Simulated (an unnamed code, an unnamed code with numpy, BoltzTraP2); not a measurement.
## KNaF2 (invented, alpha-NaFeO2 type): Seebeck coefficient, 300 K against p-type doping, fitted and tested on a withheld row

System: KNaF2 (invented, alpha-NaFeO2 type), 1 Na, 1 K and 2 F in the cell, space group R-3m. Cell as run: a = 6.144, b = 6.144, c = 6.144 Å, angles 33.1, 33.1, 33.1°, 4 atoms. From the study “Carriers in KNaF2 (invented, alpha-NaFeO2 type)”.

Method: DFT PBEsol, scalar-relativistic, plane waves, PAW (unnamed code). Settings shared by all rows: cutoff 420 eV. At 300 K and 1e18 cm⁻³ the holes give a Lorenz number of 2.63e-8 V²/K², against 1.86e-8 for one parabolic band: non-parabolic or further bands raise it, and so does an edge that the interpolation resolves poorly, so the value is rough. Semilocal functionals usually give gaps that are too small, and light masses that are too light along with them. The structure was built on a prototype and is not known to exist; its stability against other structures was not tested.

Boltzmann transport in rigid bands with a constant relaxation time, without phonon drag. Mean of the diagonal.

Computed values, one withheld:

| p-type doping (cm⁻³) | Seebeck coefficient, 300 K (μV/K) |
| --- | --- |
| 1.000e17 | 1029.1 |
| 1.000e18 | 830.7 |
| 3.000e18 | 736.1 |
| 1.000e19 | 632.7 |
| 3.000e19 | 538.8 |
| 1.000e20 | ? |
| 3.000e20 | 350.5 |
| 1.000e21 | 264.9 |

Q: Choose a law, fit it, and give the withheld Seebeck coefficient, 300 K (p-type doping = 1.000e20 cm⁻³).

**Law.** For a non-degenerate semiconductor the Seebeck coefficient moves by (k/e) ln 10 = 198 μV/K for each decade of carriers, a straight line in log10 n. Only rows with |S| over 200 μV/K (a picked bound, near the onset of degeneracy) and past any maximum of |S| are used. In symbols, S = c0 + c1 log10 n, with Seebeck coefficient, 300 K in μV/K.

**Fit.** Least squares on 7 rows: the means are 19.0616 for log10 n and 626.114 for the value; the sums about the means are Sxx = 11.656 and Sxy = -2239.24. So c1 = Sxy/Sxx = -192.11 and c0 = 626.114 − c1 × 19.0616 = 4288.03.

| p-type doping (cm⁻³) | log10 n | computed | fit | computed − fit |
| --- | --- | --- | --- | --- |
| 1.000e17 | 17 | 1029.1 | 1022.16 | 6.94 |
| 1.000e18 | 18 | 830.7 | 830.05 | 0.65 |
| 3.000e18 | 18.477 | 736.1 | 738.41 | -2.31 |
| 1.000e19 | 19 | 632.7 | 637.94 | -5.24 |
| 3.000e19 | 19.477 | 538.8 | 546.30 | -7.50 |
| 3.000e20 | 20.477 | 350.5 | 354.19 | -3.69 |
| 1.000e21 | 21 | 264.9 | 253.72 | 11.18 |

The slope is -192 μV/K a decade, 97 % of the non-degenerate 198.

**Prediction.** At p-type doping = 1.000e20 cm⁻³, log10 n = 20, so the law predicts 445.83 μV/K. The computed value is 438.0 μV/K, 7.83 below the prediction (1.8 % of it). The row lies between fitted rows, so this is an interpolation. The miss is about equal to the rms residual of the fit, 6.28.

Measured cost of this study's runs, whether or not they are used above (unnamed code, PBEsol, KNaF2, 4 atoms, cutoff 420 eV), all on 2 threads of Arm Neoverse V2, shared host:

| run | k-mesh | dense mesh | runs | wall time |
| --- | --- | --- | --- | --- |
| SCF | 6×6×6 | – | 1 | 1.1 s |
| cell relaxation | 6×6×6 | – | 1 | 5.9 s |
| cell relaxation | 9×9×9 | – | 2 | 9.1 to 9.4 s each |
| SCF, dense-mesh levels and bands, from a saved state | 9×9×9 | 18×18×18 | 1 | 15 s |
| SCF and states at listed k-points, from a saved state | 9×9×9 | – | 3 | 2.9 to 5.8 s each |

[Hosts, paths, dates, database ids (printed as entryN), source tags and the programs' standing remarks are cut or masked in the printed files.]
